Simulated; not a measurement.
# Phonon-limited resistivity of TiZn in the Bh ordering

The plan: relax TiZn in the Bh ordering, check its phonons, and, if the lattice is stable, compute its Eliashberg function and ρ(T).

Method: DFT LDA, scalar-relativistic, plane waves, PAW, in the first sound run; inputs show where later runs differ.

The structure was built from a prototype and need not be the compound's stable phase.

### 1. The structure

It takes space group P-6m2 (No. 187, hexagonal). The conventional cell has a = 2.851 Å, b = 2.851 Å, c = 4.656 Å, α = 90.00°, β = 90.00°, γ = 120.00°. Ti has 6 Ti at 2.85 Å and 6 Zn at 2.85 Å nearest. Nearest to Zn lie 6 Zn at 2.85 Å and 6 Ti at 2.85 Å. Farther neighbours are not listed.

### 2. Quick single point

A single point on a coarse mesh shows the starting pressure, whether the crystal is a metal and what a step costs.

The input, input.yaml:

```yaml
crystal:
  lattice:
    - [2.85119, 0.0, 0.0]
    - [-1.42559, 2.4692, 0.0]
    - [0.0, 0.0, 4.65599]
  atoms:
    - { symbol: Ti, position: [0.33333333, 0.66666667, 0.25] }
    - { symbol: Zn, position: [0.66666667, 0.33333333, 0.75] }
kpoints:
  mp_grid: { grid: [9, 9, 4] }
hamiltonian:
  xc: lda
scf:
  occupations: { method: gaussian, width: 0.1 }
output:
  forces: true
  stress: true
  eigenvalues: true
```

On the command line:

```console
> dft run input.yaml --threads 4 --pin off --max-ram 8192MiB --backend cpu --events-out ev --progress --plain --runs-dir out
```

Numbers of over 12 decimals in the logs are rounded to 6 here.

The log of the run:

```text
[the first part of the log is left out]
E sigma→0 (E₀):  -5696.489086 eV
Entropy (-TS):   -0.008476 eV (-4.238 meV/atom)
Fermi energy:    11.618203 eV
--- Per-component energies (eV) ---
  E_band       = -113.650927
  E_kinetic    = 403.614089
  E_local      = -2367.013097  (includes V_loc(G=0)·N_el)
  E_nonlocal   = 624.646949
  E_hartree    = 981.695802
  E_xc         = -232.569949
  E_vxc        = -175.557934  (∫ρ·V_xc dr)
  E_paw        = -2751.077656  (= ΣΔE_a)
  E_vpaw       = -562.730122  (= ΣTr[D̂ρ^β])
  E_aug_tail   = -0.000287  (compensation charges beyond the density's cutoff)
  E_ewald      = -2357.663791
  E_core_change = 1.883092  (= ΣΔE_core)
  E_smearing   = -0.008476  (= −TS)
  E_closure    = 0.000000  (closes the sum)
  Σ components = -5696.493324   (vs F -5696.493324, Δ=0.00e0)
--- Forces (eV/Å), atoms counted from 1 ---
  atom   1  Ti    -0.00000000     0.00000000     0.00000000
  atom   2  Zn     0.00000000    -0.00000000     0.00000000
  max |Σ_I F_I| component: 3.70e-17 eV/Å
--- Stress (GPa, compression-positive) ---
      -13.085944       0.000000       0.000000
        0.000000     -13.085944       0.000000
        0.000000       0.000000      -6.423164
  P = ⅓ Tr σ = -10.8650 GPa (-108.650 kbar)
--- Band table (eV; the first three rows and the last of 36) ---
  k-point 0: bands = ["-44.5209", "-21.1642", "-20.7068", "-20.7068", "3.1757", "4.3025", "4.5022", "4.5022", "4.8191", "4.8191", "9.5712", "10.6524", "12.6618", "12.6618", "14.2445", "14.2445"]
  k-point 1: bands = ["-44.5208", "-21.1667", "-20.7068", "-20.7068", "3.4782", "4.4524", "4.4994", "4.4994", "4.8188", "4.8188", "8.0424", "11.0683", "12.6838", "12.6838", "14.2253", "14.2253"]
  k-point 2: bands = ["-44.5207", "-21.1692", "-20.7068", "-20.7068", "3.7562", "4.4966", "4.4966", "4.8183", "4.8183", "4.9370", "6.6434", "11.1820", "12.7066", "12.7066", "14.2054", "14.2054"]
  k-point 35: bands = ["-44.4005", "-21.1432", "-21.1416", "-21.0530", "4.4393", "4.4813", "4.5343", "4.5528", "4.6741", "10.1796", "10.6145", "11.0962", "11.6809", "13.0809", "13.3704", "16.0167"]
```

The job ended after 0.7 s (4 threads of Arm Neoverse V2, shared host; peak memory 0.31 GiB).

This step gave:

* pressure: -10.87 GPa
* volume per atom: 16.39 Å³
* metallic on mesh: yes
* gap on the k-mesh: 0 eV

The start is at -11 GPa on this mesh and has no gap.

### 3. Rough relaxation

Large forces or a large pressure at the start call for a first relaxation with loose thresholds.

Edit input.yaml of step 2 so:

```diff
@@ -18 +18,6 @@
   eigenvalues: true
+relax:
+  adjacent_minimum: "off"
+  f_tol: 0.05
+  max_steps: 80
+  cell: { stress_tol: 0.5 }
```

The log of the run:

```text
[...]
Crystal: 2 atoms, lattice volume = 32.779 Å³
Basis set: ecut = 420 eV, 627 PW (Γ)
Bands: 16, of which v1, the nominal top of the filled ones, is band 12 counted from 1 (11 counted from 0)
Symmetry: 12 space group operations
[...]
k-points: 36 of 324 (time reversal used)
[...]
SCF iter   1: F=—  HF=-5696.496240 eV  |F-HF|=—  |Δ(HF+E_count)|=         —  Δρ=6.74e-3  dr2=1.16e-2  ethr=1.77e-3  ⟨swp⟩=4.9  Hψ=2791  notcnv=0
[...]
SCF iter   7: F=-5696.493324 eV  HF=-5696.493324 eV  |F-HF|=1.01e-9  |Δ(HF+E_count)|=   5.27e-8  Δρ=2.81e-6  dr2=1.63e-9  ethr=4.17e-10  ⟨swp⟩=4.0  Hψ=1848  notcnv=0
SCF 1 converged in 7 iterations: F = -5696.493324 eV  dr2 = 1.63e-9
[...]
relax step   1: F+E_penalty+E_count = -5696.49332441 eV  Δ(F+E_penalty+E_count) = +0.000e0 eV  max|allowed force component| = 5.089e-17 eV/Å  Δτ_max = 0.0000 Å  P = -10.865 GPa  Ω = 32.779 Å³  (7 SCF iters, dr2 threshold 1.00e-7 eV, accepted)
Crystal: 2 atoms, lattice volume = 29.127 Å³
Basis set: ecut = 420 eV, 573 PW (Γ)
[...]
iter 1 solved again at ethr=1.03e-3 eV; its pass at ethr=3.10e-3 eV (dr2=2.46e-1 eV) is discarded
[...]
SCF iter   7: F=-5696.670479 eV  HF=-5696.670479 eV  |F-HF|=7.54e-9  |Δ(HF+E_count)|=   6.29e-8  Δρ=5.14e-6  dr2=8.44e-9  ethr=8.33e-10  ⟨swp⟩=5.6  Hψ=2626  notcnv=0
SCF 2 converged in 7 iterations: F = -5696.670479 eV  dr2 = 8.44e-9
relax step   2: F+E_penalty+E_count = -5696.67047932 eV  Δ(F+E_penalty+E_count) = -1.772e-1 eV  max|allowed force component| = 9.252e-17 eV/Å  Δτ_max = 0.0000 Å  P = -0.913 GPa  Ω = 29.127 Å³  energy of the carried Pulay correction = +1.140e-3 eV  (7 SCF iters, dr2 threshold 2.00e-7 eV, accepted)
Crystal: 2 atoms, lattice volume = 28.320 Å³
Basis set: ecut = 420 eV, 549 PW (Γ)
[...]
SCF iter   6: F=-5696.691206 eV  HF=-5696.691206 eV  |F-HF|=2.09e-9  |Δ(HF+E_count)|=   5.37e-7  Δρ=1.16e-5  dr2=1.88e-8  ethr=8.33e-10  ⟨swp⟩=7.1  Hψ=3042  notcnv=0
SCF 3 converged in 6 iterations: F = -5696.691206 eV  dr2 = 1.88e-8
relax step   3: F+E_penalty+E_count = -5696.69120596 eV  Δ(F+E_penalty+E_count) = -2.073e-2 eV  max|allowed force component| = 5.089e-17 eV/Å  Δτ_max = 0.0000 Å  P = +1.612 GPa  Ω = 28.320 Å³  energy of the carried Pulay correction = +1.445e-3 eV  (6 SCF iters, dr2 threshold 2.00e-7 eV, accepted)
[...]
relax step   4: F+E_penalty+E_count = -5696.69307366 eV  Δ(F+E_penalty+E_count) = -1.868e-3 eV  max|allowed force component| = 7.401e-17 eV/Å  Δτ_max = 0.0000 Å  P = -0.103 GPa  Ω = 28.737 Å³  energy of the carried Pulay correction = +1.305e-3 eV  (6 SCF iters, dr2 threshold 2.00e-7 eV, accepted)
[...]
SCF iter   6: F=-5696.692355 eV  HF=-5696.692355 eV  |F-HF|=2.73e-12  |Δ(HF+E_count)|=  2.73e-11  Δρ=1.10e-7  dr2=1.59e-12  ethr=1.00e-12  ⟨swp⟩=2.7  Hψ=1809  notcnv=0
SCF 5 converged in 6 iterations: F = -5696.692355 eV  dr2 = 1.59e-12
relax step   5: F+E_penalty+E_count = -5696.69235526 eV  Δ(F+E_penalty+E_count) = +7.184e-4 eV  max|allowed force component| = 1.018e-16 eV/Å  Δτ_max = 0.0000 Å  P = -0.133 GPa  Ω = 28.737 Å³  stress off target by 2.28e-1 GPa  SCF on the basis re-selected at this cell (its energy is not comparable with the rows above)  (6 SCF iters)
basis re-selected at this cell: Δ(F+E_penalty+E_count) = +7.184e-4 eV, ΔP = -0.030 GPa vs the last step (what re-selecting the basis moved, of the pressure what is left beyond the Pulay correction that the steps carried, after the strain that the cell walked since its last selection, with what the two solves' SCF thresholds leave and, on support functions, any second-order correction that the steps lacked; it is no measure of the basis error at this ecutwfc). The dense FFT grid was sized anew with the basis: this SCF ran on 18×18×32 points, the steps before it on 20×20×32, so part of this shift can come from that change (see relax.cell in the input reference). [rest of the remark cut]
SCF converged after 6 iterations
Free energy (F): -5696.692355 eV
[...]
Internal energy: -5696.691034 eV  (E = F + TS)
E sigma→0 (E₀):  -5696.691695 eV
Entropy (-TS):   -0.001321 eV (-0.660 meV/atom)
Fermi energy:    13.760985 eV
[...]
--- Stress (GPa, compression-positive) ---
       -0.227675      -0.000000       0.000000
       -0.000000      -0.227675       0.000000
        0.000000       0.000000       0.055917
  P = ⅓ Tr σ = -0.1331 GPa (-1.331 kbar)
--- Band table (eV; the first three rows and the last of 36) ---
  k-point 0: bands = [... 8 lower, 6.7339, 6.7339, 11.2548, 12.0664, 14.9163, 14.9163, 17.0429, 17.0429]
  k-point 1: bands = [... 8 lower, 6.7337, 6.7337, 9.7054, 12.5719, 14.9316, 14.9316, 17.0310, 17.0310]
  k-point 2: bands = [... 8 lower, 6.7335, 6.7335, 8.3705, 12.7053, 14.9473, 14.9473, 17.0188, 17.0188]
  k-point 35: bands = [... 8 lower, 6.4898, 12.5192, 12.6594, 13.3506, 13.8623, 15.4736, 15.8093, 18.2523]
--- Relaxed structure (4 steps of the walk, 4 accepted, 1 SCFs on fresh bases) ---
  F+E_penalty+E_count = -5696.69235526 eV   max|allowed force component| = 1.018e-16 eV/Å   (the final SCF, on the basis selected at the relaxed cell)
  cell:  # Å, volume = 28.7365 Å³
    - [2.660815, -2.694003918000268e-6, 0.0]
    - [-1.330405, 2.304335, 0.0]
    - [0.0, 0.0, 4.686775]
  atoms:
    - { symbol: Ti, position: [0.333333, 0.666667, 0.25] }
    - { symbol: Zn, position: [0.666667, 0.333333, 0.75] }
```

It took 3.6 s on 4 threads; peak memory 0.33 GiB.

The steps of the relaxation:

```csv
step,energy less that of the first step (eV),largest force component (eV/Å),pressure (GPa),volume (Å³)
1,0.0000,0.0000,-10.87,32.78
2,-0.1772,0.0000,-0.91,29.13
3,-0.1979,0.0000,1.61,28.32
4,-0.1997,0.0000,-0.10,28.74
5*,-0.1990,0.0000,-0.13,28.74
```

Relaxation steps marked * repeat the geometry before them on a plane-wave basis chosen anew for their cell, so energy and pressure can jump there.

Forces are held to the 12 operations that the run works with; a distortion that breaks them can't arise in this run.

```csv
"conventional cell, symmetrised",before,after,change
a (Å),2.851,2.661,-6.7 %
b (Å),2.851,2.661,-6.7 %
c (Å),4.656,4.687,+0.7 %
volume (Å³/atom),16.39,14.37,-12.3 %
```

Final coordinates:

```xyz
2
Lattice="2.6608 0.0000 0.0000 -1.3304 2.3043 0.0000 0.0000 0.0000 4.6868" Properties=species:S:1:pos:R:3 pbc="T T T"
Ti    0.0000    1.5362    1.1717
Zn    1.3304    0.7681    3.5151
```

Numbers from this step:

* pressure: -0.1331 GPa
* volume per atom: 14.37 Å³

The largest force is now zero by symmetry and the largest stress component 0.23 GPa.

### 4. Relaxation

Lattice constant and positions set the bands and the force constants, so the cell is relaxed first.

input.yaml, the sections that differ from step 3:

```yaml
crystal:
  lattice:
    - [2.6608153905, -2.694e-06, 0.0]
    - [-1.3304053622, 2.30433507, 0.0]
    - [0.0, 0.0, 4.6867752685]
  atoms:
    - { symbol: Ti, position: [0.3333333333, 0.6666666667, 0.25] }
    - { symbol: Zn, position: [0.6666666667, 0.3333333333, 0.75] }
kpoints:
  mp_grid: { grid: [12, 12, 6] }
relax:
  adjacent_minimum: "off"
  f_tol: 0.005
  max_steps: 80
  cell: { stress_tol: 0.05 }
# hamiltonian, scf, output: as in step 3
```

The log of the run:

```text
[the first part of the log is left out]
  E_xc         = -234.959001
  E_vxc        = -178.652829  (∫ρ·V_xc dr)
  E_paw        = -2751.074962  (= ΣΔE_a)
  E_vpaw       = -562.643146  (= ΣTr[D̂ρ^β])
  E_aug_tail   = -0.000264  (compensation charges beyond the density's cutoff)
  E_ewald      = -2461.317054
  E_core_change = 1.883092  (= ΣΔE_core)
  E_smearing   = -0.005425  (= −TS)
  E_closure    = 0.000000  (closes the sum)
  Σ components = -5696.687615   (vs F -5696.687615, Δ=0.00e0)
[...]
--- Stress (GPa, compression-positive) ---
       -0.001870      -0.000000       0.000000
        0.000000      -0.001870       0.000000
        0.000000       0.000000       0.002270
  P = ⅓ Tr σ = -0.0005 GPa (-0.005 kbar)
--- Band table (eV; the first three rows and the last of 76) ---
[...]
--- Relaxed structure (4 steps of the walk, 4 accepted, 1 SCFs on fresh bases) ---
[...]
cell:  # Å, volume = 28.7258 Å³
    - [2.655917, -2.689027834574182e-6, 0.0]
    - [-1.327956, 2.300093, 0.0]
    - [0.0, 0.0, 4.702329]
  atoms:
    - { symbol: Ti, position: [0.333333, 0.666667, 0.250000] }
    - { symbol: Zn, position: [0.666667, 0.333333, 0.750000] }
```

Elapsed: 5.2 s, on 4 threads; peak memory 0.38 GiB.

The steps of the relaxation:

```csv
step,energy less that of the first step (eV),largest force component (eV/Å),pressure (GPa),volume (Å³)
1,0.0000,0.0000,0.04,28.74
2,-0.0002,0.0000,-0.16,28.77
3,-0.0002,0.0000,0.05,28.71
4,-0.0002,0.0000,0.00,28.73
5,-0.0002,0.0000,0.00,28.73
```

The log counts 1 steps on a newly chosen plane-wave basis, not all of them marked here; energy and pressure can jump at such steps.

```csv
"conventional cell, symmetrised",before,after,change
a (Å),2.661,2.656,-0.2 %
b (Å),2.661,2.656,-0.2 %
c (Å),4.687,4.702,+0.3 %
volume (Å³/atom),14.37,14.36,-0.0 %
```

The relaxed structure:

```xyz
2
Lattice="2.6559 0.0000 0.0000 -1.3280 2.3001 0.0000 0.0000 0.0000 4.7023" Properties=species:S:1:pos:R:3 pbc="T T T"
Ti    0.0000    1.5334    1.1756
Zn    1.3280    0.7667    3.5267
```

This step gave:

```yaml
pressure: -4.90e-4 GPa
volume_per_atom: 14.36 Å³
```

The largest force is now zero by symmetry and the largest stress component 0.0023 GPa.

### 5. Relaxing tightly for phonons

No force is left; the cell is relaxed once more with another smearing and tight thresholds.

input.yaml, the sections that differ from step 4:

```yaml
crystal:
  lattice:
    - [2.6559172435, -2.689e-06, 0.0]
    - [-1.327956293, 2.3000931477, 0.0]
    - [0.0, 0.0, 4.7023290985]
  atoms:
    - { symbol: Ti, position: [0.3333333333, 0.6666666667, 0.25] }
    - { symbol: Zn, position: [0.6666666667, 0.3333333333, 0.75] }
scf:
  occupations: { method: methfessel_paxton, width: 0.2 }
relax:
  adjacent_minimum: "off"
  f_tol: 0.001
  max_steps: 60
  cell: { stress_tol: 0.01 }
# kpoints, hamiltonian, output: as in step 4
```

The log of the run:

```text
[the first part of the log is left out]
  E_xc         = -234.966336
  E_vxc        = -178.662593  (∫ρ·V_xc dr)
  E_paw        = -2751.081811  (= ΣΔE_a)
  E_vpaw       = -562.655017  (= ΣTr[D̂ρ^β])
  E_aug_tail   = -0.000264  (compensation charges beyond the density's cutoff)
  E_ewald      = -2461.588839
  E_core_change = 1.883092  (= ΣΔE_core)
  E_smearing   = 0.002545  (= −TS)
  E_closure    = -0.000000  (closes the sum)
  Σ components = -5696.684309   (vs F -5696.684309, Δ=0.00e0)
[...]
--- Stress (GPa, compression-positive) ---
       -0.001517       0.000000       0.000000
        0.000000      -0.001517       0.000000
        0.000000       0.000000      -0.004861
  P = ⅓ Tr σ = -0.0026 GPa (-0.026 kbar)
--- Band table (eV; the first three rows and the last of 76) ---
[...]
--- Relaxed structure (4 steps of the walk, 4 accepted, 1 SCFs on fresh bases) ---
[...]
cell:  # Å, volume = 28.7144 Å³
    - [2.654796, -2.687868846809294e-6, 0.0]
    - [-1.327395, 2.299122, 0.0]
    - [0.0, 0.0, 4.704429]
  atoms:
    - { symbol: Ti, position: [0.333333, 0.666667, 0.25] }
    - { symbol: Zn, position: [0.666667, 0.333333, 0.75] }
```

Wall time 4.8 s (4 threads); peak memory 0.38 GiB; 18 s of CPU time.

Little changed from the start: no atom moved by 0.005 Å and no cell edge by 0.1 %.

This step gave:

| Property | Result |
| --- | --- |
| pressure | -0.002632 GPa |

The largest force is now zero by symmetry and the largest stress component 0.0049 GPa, small enough for phonons.

(Continued in part 2 of 4.)

[Logs are printed without paths, hosts, clocks, repeated set-up lines and the standing remarks that a program may print on its own settings, such as how far it seeks lower states.]

[Hosts, paths, dates, database ids (printed as entryN), source tags and the programs' standing remarks are cut or masked in the printed files.]
